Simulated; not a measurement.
Entries from a set of simulations; values are calculated unless marked as measured.

Gap series from Mg(0001) / 3.5 Å vacuum / Mg(0001). The cell holds 20 atoms: 20 Mg. Its edges and angles: a = 3.209 Å, b = 3.209 Å, c = 64.393 Å, α = 90.0°, β = 90.0°, γ = 120.0°. It derives from Mg. Regions: left lead, 10 atoms (10 Mg); right lead, 10 atoms (10 Mg). Vacuum lies along c. The calculation used plane-wave DFT, PBE, PAW files; density and current solved under bias between two reservoirs (Landauer), atoms on ideal sites, with cutoff 420 eV, 7×7×1 k-mesh, Fermi-Dirac occupations, smearing width 0.1 eV, left face Mg(0001), right face Mg(0001), gap 3.5 A, plane to plane in one of its runs. The I/V at 0.25 V, gap 3.5 Å is 0.6163 G0 per cell, the I/V at 0.25 V, gap 4.5 Å is 0.2105 G0 per cell and the I/V at 0.25 V, gap 5.5 Å is 0.04643 G0 per cell. The I/V at 0.25 V, gap 6.5 Å is 0.008173 G0 per cell and the decay constant β over all gaps is 1.45 Å⁻¹. The decay constant β between the two widest gaps is 1.74 Å⁻¹. The apparent barrier ħ²β²/8m from the widest gaps is 2.87 eV. It took 4 runs, 11 min in all on 8 threads of Arm Neoverse V1, shared host (the runs of this entry). Between the two widest gaps the current (at 0.25 V) falls by a factor of 5.7 per ångström (β = 1.7 Å⁻¹), an apparent barrier of 2.9 eV. The gaps are counted from plane to plane of nuclei. The program's warnings: xc potential rough in thin density.

[Hosts, paths, dates, database ids (printed as entryN), source tags and the programs' standing remarks are cut or masked in the printed files.]
